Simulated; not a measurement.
# 3-layer 1T-PbSTe (AA) in a perpendicular field, part 2 of 4

What dipole does a perpendicular field induce in the 3-layer 1T-PbSTe (AA)? A positive field points along +c.

Plane-wave DFT, PBE-D3(BJ), built-in PAW (the session's first sound run).

So far. Step 2 (Relaxation): The lattice constant a goes from 3.646 to 3.774 Å.

## (3) Atoms held, field 0, start network

A sawtooth potential applies the field, turning back in the middle of the vacuum. With the dipole correction the typed value is the field outside the slab. The induced dipole is small, so the SCF threshold is tight.

The cell differs from the one that the last finished run ended in (c 60.598 → 34.962 Å).

The input, input.yaml:

```yaml
crystal:
  lattice:
    - [3.773927914, 0.0, 0.0]
    - [-1.886963957, 3.2683174456, 0.0]
    - [0.0, 0.0, 34.9615378987]
  atoms:
    - { symbol: Te, position: [0.6666666667, 0.3333333333, 0.2574257467] }
    - { symbol: Pb, position: [0.0, 0.0, 0.3268558083] }
    - { symbol: S, position: [0.3333333333, 0.6666666667, 0.375000455] }
    - { symbol: Te, position: [0.6666666667, 0.3333333333, 0.440162724] }
    - { symbol: Pb, position: [0.0, 0.0, 0.509851554] }
    - { symbol: S, position: [0.3333333333, 0.6666666667, 0.558964467] }
    - { symbol: Te, position: [0.6666666667, 0.3333333333, 0.6217648767] }
    - { symbol: Pb, position: [0.0, 0.0, 0.6983950885] }
    - { symbol: S, position: [0.3333333333, 0.6666666667, 0.7425742533] }
kpoints:
  mp_grid: { grid: [18, 18, 1] }
  band_path:
    path: [[0, 0, 0], [0.5, 0, 0], [0.33333333, 0.33333333, 0], [0, 0, 0]]
    npoints: 16
hamiltonian:
  xc: pbe
  dispersion: d3bj
scf:
  occupations: { method: fermi_dirac, width: 0.05 }
  convergence: { dr2_threshold: 1.0e-10 }
efield:
  axis: 3
  dipole_correction: true
  ramp_position: 0.97
  ramp_width: 0.06
  amplitude: 0
output:
  dos: { projected: true, e_range: [-6, 5] }
  bader: true
  write_potential: true
  write_density: true
  volumetric_format: npy
  elf: true
```

Run with:

```sh
> dft run input.yaml --threads 4 --pin off --max-ram 12288MiB --backend cpu --events-out ev --progress --plain --runs-dir out
```

Numbers of over 12 decimals in the logs are rounded to 6 here.

The log of the run:

```text
[...]
Crystal: 9 atoms, lattice volume = 431.229 Å³
Basis set: ecut = 420 eV, 8457 PW (Γ)
Bands: 65, of which v1, the nominal top of the filled ones, is band 54 counted from 1 (53 counted from 0)
Symmetry: 6 space group operations
[...]
k-points: 37 of 324 (time reversal used)
[...]
SCF iter   1: F=—  HF=-59368.071497 eV  |F-HF|=—  |Δ(HF+E_count)|=         —  Δρ=2.81e-3  dr2=9.50e-1  ethr=1.77e-3  p=-0.046 e·Å  D=-1.92e-2 V/Å  ΔV_dip=0.67 eV  dr2_dipole=2.24e-1  V_vac-E_F(+/−)=5.93/5.26 eV  ⟨swp⟩=9.2  Hψ=11240  notcnv=0  defer=38
efield: sawtooth ramp at fractional position 0.9700 (set: `efield.ramp_position`, or a place that a band, a saddle search or an elastic batch's reference lends), width 0.0600; the density the first Hamiltonian is built on has a dipole p = -0.046 e·Å; the dipole correction subtracts the counter field D = -1.92e-2 V/Å, which shifts the + side's vacuum level by +0.67 eV against the − side's; the planar-averaged density in the ramp window peaks in size at 1.1e-5 e/Å³
[...]
SCF iter   2: F=—  HF=-59368.051497 eV  |F-HF|=—  |Δ(HF+E_count)|=   2.00e-2  Δρ=9.54e-4  dr2=8.66e-3  ethr=8.79e-4  p=-0.057 e·Å  D=-2.37e-2 V/Å  ΔV_dip=0.83 eV  dr2_dipole=2.30e-4  V_vac-E_F(+/−)=6.00/5.17 eV  ⟨swp⟩=1.2  Hψ=2806  notcnv=0  defer=65
[...]
SCF iter  11: F=-59368.050570 eV  HF=-59368.050570 eV  |F-HF|=1.46e-11  |Δ(HF+E_count)|=  5.09e-11  Δρ=3.46e-8  dr2=1.51e-11  ethr=1.00e-12  p=-0.055 e·Å  D=-2.29e-2 V/Å  ΔV_dip=0.80 eV  dr2_dipole=3.71e-12  V_vac-E_F(+/−)=5.97/5.17 eV  ⟨swp⟩=10.6  Hψ=7857  notcnv=0
SCF 1 converged in 11 iterations: F = -59368.050570 eV  dr2 = 1.51e-11
[...]
NSCF: frozen V_eff on 49 k-points
efield: sawtooth ramp at fractional position 0.9700 (kept from the solve that this one continues, or follows in the run), width 0.0600; the density the first Hamiltonian is built on has a dipole p = -0.055 e·Å; the dipole correction subtracts the counter field D = -2.29e-2 V/Å, which shifts the + side's vacuum level by +0.80 eV against the − side's; the planar-averaged density in the ramp window peaks in size at 1.9e-6 e/Å³
[...]
SCF converged after 11 iterations
Free energy (F): -59368.050570 eV
[...]
Internal energy: -59367.996282 eV  (E = F + TS)
E sigma→0 (E₀):  -59368.023426 eV
Entropy (-TS):   -0.054289 eV (-6.032 meV/atom)
Fermi energy:    2.633268 eV
Dipole field:    D = -0.022886 V/Å  (p = -0.054541 e·Å, saw-weighted, corrected)
Work function:   Φ+ = 5.9685 eV   Φ− = 5.1683 eV
Levels:          The Fermi level and band energies are counted from a zero that moves with the ramp; work functions are not
[...]
--- Band table (eV; the first three rows and the last of 37) ---
  k-point 0: bands = [... 50 lower, 3.5506, 3.5506, 3.6982, 3.6982, 3.9109, 3.9109, 3.9886, 5.7495, ... 7 higher]
  k-point 1: bands = [... 50 lower, 3.3758, 3.5061, 3.5372, 3.6662, 3.6666, 3.8564, 4.0744, 5.9044, ... 7 higher]
  k-point 2: bands = [... 50 lower, 2.9231, 3.1567, 3.3777, 3.5464, 3.5754, 3.7126, 3.9131, 6.1330, ... 7 higher]
  k-point 36: bands = [... 50 lower, 0.8864, 0.9167, 1.5040, 1.6736, 1.7912, 2.3769, 2.4926, 4.8879, ... 7 higher]
--- Bader charges: 9 sites ---
  site symbol  charge [e]  shift [e]
     0     Te     -0.2405     0.0000
     1     Pb      0.7741     0.0000
     2      S     -0.6863     0.0000
     3     Te     -0.0460     0.0000
     4     Pb      0.7066     0.0000
     5      S     -0.6678     0.0000
     6     Te      0.0260     0.0000
     7     Pb      0.7907     0.0002
     8      S     -0.6569     0.0002
  estimated error of the sums over rays = 3.2e-4 e
```

It took 43 s on 4 threads of Intel Xeon Platinum 8488C (Sapphire Rapids), shared host; peak memory 1.7 GiB.

In the SCF lines HF is the Harris–Foulkes energy and dr2 the Hartree energy of the density residual, in eV; the loop may stop once dr2 is under the threshold and the program's other checks hold. Hψ counts applications of the Hamiltonian.

This step gave:

| Quantity | Value |
| --- | --- |
| energy at zero smearing | -59368.0234 eV |
| work function, upper face | 5.968 eV |
| work function, lower face | 5.168 eV |
| dipole along the normal | -0.05454 e·Å |
| step between the vacuum levels | 0.8002 eV |

Running mean over a fixed 2.8 Å (it still follows the layers) of the planar mean; the ramp of the sawtooth is left out. The electron's electrostatic potential energy less the Fermi level by z:

z (Å), electron's electrostatic potential energy less the Fermi level (eV) and a bar from the least value:
```
        4       5.17 ############################
        5       5.16 ############################
        6       5.08 ############################
        7       3.91 #########################
        8       1.95 ####################
        9      -0.09 ###############
       10      -2.42 #########
       11      -4.91 ###
       12      -6.10 
       13      -3.19 #######
       14      -1.41 ############
       15      -0.50 ##############
       16      -1.58 ###########
       17      -4.58 ####
       18      -5.59 #
       19      -4.92 ###
       20      -2.13 ##########
       21      -0.97 #############
       22      -0.42 ##############
       23      -2.19 ##########
       24      -4.56 ####
       25      -6.19 
       26      -2.24 ##########
       27       2.18 #####################
       28       5.41 #############################
       29       5.94 ##############################
       30       5.97 ##############################
       31       5.97 ##############################
```

The density of states has structure finer than the step of the table below, so its rows give means over 0.25 eV, whole bins alone (the curve runs from -6 to 1.99 eV). Peaks (eV: height): -3.570: 10.5, -3.520: 12.0, -1.860: 11.1, -1.480: 13.5, -1.070: 9.43, -0.730: 9.43, 0.120: 11.1.

Table of density of states by energy, zero at the Fermi level; means over each step:

```
energy (eV)  density of states (states/eV a cell)
      -5.50                                     0
      -5.25                                 0.580
      -5.00                                  1.24
      -4.75                                  2.20
      -4.50                                  3.23
      -4.25                                  2.98
      -4.00                                  6.19
      -3.75                                  5.81
      -3.50                                  7.55
      -3.25                                  5.18
      -3.00                                  6.08
      -2.75                                  7.30
      -2.50                                  7.40
      -2.25                                  7.06
      -2.00                                  7.72
      -1.75                                  7.83
      -1.50                                  6.96
      -1.25                                  6.04
      -1.00                                  7.27
      -0.75                                  6.22
      -0.50                                  4.94
      -0.25                                  6.81
       0.00                                  6.73
       0.25                                  6.51
       0.50                                  6.26
       0.75                                  4.29
       1.00                                  2.67
       1.25                                 0.868
       1.50                                 0.236
       1.75                                0.0109
```

Projected DOS per atom over height of the atomic layer and energy from the Fermi level. Layers: Te Pb S Te Pb S Te Pb S from below.

Ten even steps from '_' (0.00 states/eV) to '@' (1.76 states/eV), each cell a mean:
```
________..________
__________________
--____..____::____
==__..++__::**__..
**..::##..--%%..::
%%..--**..--%%..::
**..--++..::##..::
##..--**..::++..::
##..--**::--++..##
**..====..==--::##
**..**--::++==::@@
==..**::::**--::%%
++::**--::**--::%%
==--++--::++--::++
--::==::..==--::--
::::++++::**++--==
..::++==::**==....
__..--::..--::____
__..::::..::::____
______......______
__________________
__________________
```
Columns: height of the atomic layer (Å) from 9 to 26.0 (not evenly spaced); rows upwards: energy from the Fermi level (eV) from -5.96 to 1.96.

Electronic bands along the path, in eV, zero at the Fermi level:

| point | band 51 | band 52 | band 53 | band 54 | band 55 | band 56 | band 57 | band 58 |
| --- | --- | --- | --- | --- | --- | --- | --- | --- |
| Γ | 0.92 | 0.92 | 1.06 | 1.06 | 1.28 | 1.28 | 1.36 | 3.12 |
| halfway | -0.53 | -0.33 | 0.18 | 0.20 | 0.50 | 0.64 | 0.81 | 2.59 |
| M | -1.47 | -1.08 | -0.47 | -0.40 | -0.01 | 0.24 | 0.37 | 1.88 |
| halfway | -1.59 | -1.42 | -1.18 | -0.80 | -0.38 | 0.02 | 0.13 | 2.01 |
| K | -1.75 | -1.72 | -1.13 | -0.96 | -0.84 | -0.26 | -0.14 | 2.25 |
| halfway | -1.03 | -0.59 | -0.43 | -0.11 | 0.25 | 0.46 | 0.83 | 2.84 |
| Γ | 0.92 | 0.92 | 1.06 | 1.06 | 1.28 | 1.28 | 1.36 | 3.12 |

Valence density in the ca plane at fractional y = 0.000, with atoms of Pb within 0.2 Å of it. It is the smooth field of the valence electrons, not physical close to the nuclei.

Ten steps, logarithmic in the rise over the least value, from '0' (0.00 × 1e0 e/Å³) to '9' (8.85 × 1e0 e/Å³), each cell a mean:
```
00000000000011112479985310000011113589974210
00000000000111112357764211101111112467753211
00000000001122222234432222111222222234432221
00000000001233322112222232222233221122222232
00000000001233322111112333222333321111112333
00000000001233322111122233222333321111122333
00000000001222222223322222211222222223322222
00000000000112212345553211111122212356543211
00000000000011112468874211000111113578864210
00000000000001112579985310000011113689974210
```
Columns run along c (16.0 Å, from fractional 0.12 to 0.58 of the cell), rows up along a (3.8 Å). Atoms in or near the plane, at fractional coordinates: Pb at (0.33, 0.00), Pb at (0.51, 0.00).

Electrostatic potential energy in the ca plane at fractional y = 0.000, with atoms of Pb within 0.2 Å of it. With pseudopotentials it is smooth inside the atoms' cores, unlike the true potential.

Ten even steps from '0' (-37 eV) to '9' (8 eV), each cell a mean:
```
99999999999999998401202799999999997202104899
99999999999999998720016899999999998510027899
99999999999988899875568899999988898865578999
99999999999887889988889989999877889988889889
99999999999876789999999888998866789999999888
99999999999877789999899888998877789998899888
99999999999988889887788999999888899887788999
99999999999999999852247899999999998742258899
99999999999999998500004899999999998300006899
99999999999999998402301799999999997103204899
```
Columns run along c (16.0 Å, from fractional 0.12 to 0.58 of the cell; values clipped at the 3rd and 97th percentile), rows up along a (3.8 Å). Atoms in or near the plane, at fractional coordinates: Pb at (0.33, 0.00), Pb at (0.51, 0.00).

ELF in the ca plane at fractional y = 0.000, with atoms of Pb within 0.2 Å of it. It is the smooth field of the valence electrons, not physical close to the nuclei.

Ten even steps from '0' (0.00) to '9' (0.76), each cell a mean:
```
00000000000111113530025310000111124520034210
00000000012344322454344221101234323453443221
00000000135677653344443455312577643344433454
00000001357887775322224788524777763223235787
00000001368877776311125899734777774211136999
00000001368887775322225899634777774222236898
00000000246887764334333577423677753334334676
00000000023555532355443333112455433455443332
00000000001222223442134210000122223531244210
00000000000011113530015310000011124410034200
```
Columns run along c (16.0 Å, from fractional 0.12 to 0.58 of the cell), rows up along a (3.8 Å). Atoms in or near the plane, at fractional coordinates: Pb at (0.33, 0.00), Pb at (0.51, 0.00).

The work function of the upper face is 5.97 eV.

## (4) Atoms held, field 0.03 V/Å

input.yaml, as its differences from that of step 3:

```diff
@@ -31,6 +31,4 @@
   ramp_width: 0.06
-  amplitude: 0
+  amplitude: 0.03
 output:
-  dos: { projected: true, e_range: [-6, 5] }
-  bader: true
   write_potential: true
@@ -38,2 +36 @@
   volumetric_format: npy
-  elf: true
```

The log of the run:

```text
[...]
Crystal: 9 atoms, lattice volume = 431.229 Å³
Basis set: ecut = 420 eV, 8457 PW (Γ)
Bands: 65, of which v1, the nominal top of the filled ones, is band 54 counted from 1 (53 counted from 0)
Symmetry: 6 space group operations
[...]
k-points: 37 of 324 (time reversal used)
[...]
k-point 0: bands = [... 50 lower, 3.5473, 3.5473, 3.6948, 3.6948, 3.9071, 3.9071, 3.9852, 5.7444, ... 7 higher]
  k-point 1: bands = [... 50 lower, 3.3727, 3.5027, 3.5336, 3.6626, 3.6632, 3.8526, 4.0709, 5.8998, ... 7 higher]
  k-point 2: bands = [... 50 lower, 2.9193, 3.1546, 3.3744, 3.5428, 3.5719, 3.7089, 3.9098, 6.1282, ... 7 higher]
  k-point 36: bands = [... 50 lower, 0.8833, 0.9139, 1.5000, 1.6705, 1.7883, 2.3734, 2.4895, 4.8850, ... 7 higher]
[key lines of the parts left out:]
SCF converged after 12 iterations
Free energy (F): -59368.049525 eV
Fermi energy:    2.629969 eV
Dipole field:    D = -0.006344 V/Å  (p = -0.015118 e·Å, saw-weighted, corrected)
```

The job ended after 36 s (4 threads; peak memory 1.6 GiB).

The dipole is -0.0151 e·Å, 0.0394 e·Å from its value without field.

## (5) Atoms held, field -0.03 V/Å

input.yaml, as its differences from that of step 4:

```diff
@@ -31,3 +31,3 @@
   ramp_width: 0.06
-  amplitude: 0.03
+  amplitude: -0.03
 output:
```

The log of the run:

```text
[...]
Crystal: 9 atoms, lattice volume = 431.229 Å³
Basis set: ecut = 420 eV, 8457 PW (Γ)
Bands: 65, of which v1, the nominal top of the filled ones, is band 54 counted from 1 (53 counted from 0)
Symmetry: 6 space group operations
[...]
k-points: 37 of 324 (time reversal used)
[...]
k-point 0: bands = [... 50 lower, 3.5539, 3.5539, 3.7016, 3.7016, 3.9146, 3.9146, 3.9919, 5.7544, ... 7 higher]
  k-point 1: bands = [... 50 lower, 3.3789, 3.5094, 3.5407, 3.6698, 3.6700, 3.8601, 4.0778, 5.9088, ... 7 higher]
  k-point 2: bands = [... 50 lower, 2.9269, 3.1587, 3.3810, 3.5500, 3.5788, 3.7163, 3.9164, 6.1374, ... 7 higher]
  k-point 36: bands = [... 50 lower, 0.8895, 0.9196, 1.5080, 1.6766, 1.7941, 2.3803, 2.4957, 4.8907, ... 7 higher]
[key lines of the parts left out:]
SCF converged after 12 iterations
Free energy (F): -59368.052798 eV
Fermi energy:    2.636517 eV
Dipole field:    D = -0.039418 V/Å  (p = -0.093939 e·Å, saw-weighted, corrected)
```

The job ended after 36 s (4 threads; peak memory 1.6 GiB).

The dipole is -0.0939 e·Å, -0.0394 e·Å from its value without field.

## (6) Single point, field 0.15 V/Å

input.yaml, as its differences from that of step 5:

```diff
@@ -29,5 +29,5 @@
   dipole_correction: true
-  ramp_position: 0.97
-  ramp_width: 0.06
-  amplitude: -0.03
+  ramp_position: 0.9642
+  ramp_width: 0.0621
+  amplitude: 0.15
 output:
```

The log of the run:

```text
[...]
Crystal: 9 atoms, lattice volume = 431.229 Å³
Basis set: ecut = 420 eV, 8457 PW (Γ)
Bands: 65, of which v1, the nominal top of the filled ones, is band 54 counted from 1 (53 counted from 0)
Symmetry: 6 space group operations
[...]
k-points: 37 of 324 (time reversal used)
[...]
k-point 0: bands = [... 50 lower, 3.5484, 3.5484, 3.6954, 3.6954, 3.9065, 3.9065, 3.9859, 5.7366, ... 7 higher]
  k-point 1: bands = [... 50 lower, 3.3747, 3.5038, 3.5336, 3.6627, 3.6638, 3.8519, 4.0714, 5.8935, ... 7 higher]
  k-point 2: bands = [... 50 lower, 2.9186, 3.1605, 3.3754, 3.5429, 3.5726, 3.7083, 3.9108, 6.1208, ... 7 higher]
  k-point 36: bands = [... 50 lower, 0.8853, 0.9168, 1.4981, 1.6727, 1.7910, 2.3738, 2.4916, 4.8880, ... 7 higher]
[key lines of the parts left out:]
SCF converged after 12 iterations
Free energy (F): -59368.057171 eV
Fermi energy:    2.631247 eV
Dipole field:    D = 0.059826 V/Å  (p = 0.142573 e·Å, saw-weighted, corrected)
```

It took 36 s on 4 threads; peak memory 1.6 GiB.

The dipole is 0.143 e·Å, 0.197 e·Å from its value without field.

## (7) Single point, field 0.25 V/Å

input.yaml, as its differences from that of step 6:

```diff
@@ -31,3 +31,3 @@
   ramp_width: 0.0621
-  amplitude: 0.15
+  amplitude: 0.25
 output:
```

The log of the run:

```text
[...]
Crystal: 9 atoms, lattice volume = 431.229 Å³
Basis set: ecut = 420 eV, 8457 PW (Γ)
Bands: 65, of which v1, the nominal top of the filled ones, is band 54 counted from 1 (53 counted from 0)
Symmetry: 6 space group operations
[...]
k-points: 37 of 324 (time reversal used)
[...]
k-point 0: bands = [... 50 lower, 3.5436, 3.5436, 3.6903, 3.6903, 3.9002, 3.9002, 3.9807, 5.7206, ... 7 higher]
  k-point 1: bands = [... 50 lower, 3.3707, 3.4990, 3.5279, 3.6570, 3.6587, 3.8457, 4.0660, 5.8780, ... 7 higher]
  k-point 2: bands = [... 50 lower, 2.9124, 3.1598, 3.3706, 3.5372, 3.5674, 3.7021, 3.9059, 6.1016, ... 7 higher]
  k-point 36: bands = [... 50 lower, 0.8814, 0.9135, 1.4910, 1.6688, 1.7877, 2.3685, 2.4877, 4.8847, ... 7 higher]
[key lines of the parts left out:]
SCF converged after 12 iterations
Free energy (F): -59368.078001 eV
Fermi energy:    2.626646 eV
Dipole field:    D = 0.114995 V/Å  (p = 0.274047 e·Å, saw-weighted, corrected)
```

It took 36 s on 4 threads; peak memory 1.6 GiB.

The dipole is 0.274 e·Å, 0.329 e·Å from its value without field.

## (8) Atoms held, field -0.25 V/Å

input.yaml, as its differences from that of step 7:

```diff
@@ -31,4 +31,6 @@
   ramp_width: 0.0621
-  amplitude: 0.25
+  amplitude: -0.25
 output:
+  dos: { projected: true, e_range: [-6, 5] }
+  bader: true
   write_potential: true
@@ -36 +38,2 @@
   volumetric_format: npy
+  elf: true
```

The log of the run:

```text
[...]
Crystal: 9 atoms, lattice volume = 431.229 Å³
Basis set: ecut = 420 eV, 8457 PW (Γ)
Bands: 65, of which v1, the nominal top of the filled ones, is band 54 counted from 1 (53 counted from 0)
Symmetry: 6 space group operations
[...]
k-points: 37 of 324 (time reversal used)
[...]
--- Bader charges: 9 sites ---
  site symbol  charge [e]  shift [e]
     0     Te     -0.2233     0.0000
     1     Pb      0.7733     0.0000
     2      S     -0.6855     0.0000
     3     Te     -0.0462     0.0000
     4     Pb      0.7067     0.0000
     5      S     -0.6675     0.0000
     6     Te      0.0246     0.0000
     7     Pb      0.7915     0.0002
     8      S     -0.6737     0.0002
  estimated error of the sums over rays = 3.2e-4 e
[key lines of the parts left out:]
SCF converged after 13 iterations
Free energy (F): -59368.105248 eV
Fermi energy:    2.643991 eV
Dipole field:    D = -0.160653 V/Å  (p = -0.382856 e·Å, saw-weighted, corrected)
```

Wall time 46 s (4 threads); peak memory 1.7 GiB; 3 min of CPU time.

The dipole is -0.383 e·Å, -0.328 e·Å from its value without field.

(Continued in part 3 of 4.)

[Logs are printed without paths, hosts, clocks, repeated set-up lines and the standing remarks that a program may print on its own settings, such as how far it seeks lower states.]

[Hosts, paths, dates, database ids (printed as entryN), source tags and the programs' standing remarks are cut or masked in the printed files.]

[Maps of the electrostatic potential energy from the program leave out the sawtooth potential of an applied field or a dipole correction, so their vacuum need not be flat; planar profiles and work functions include it.]
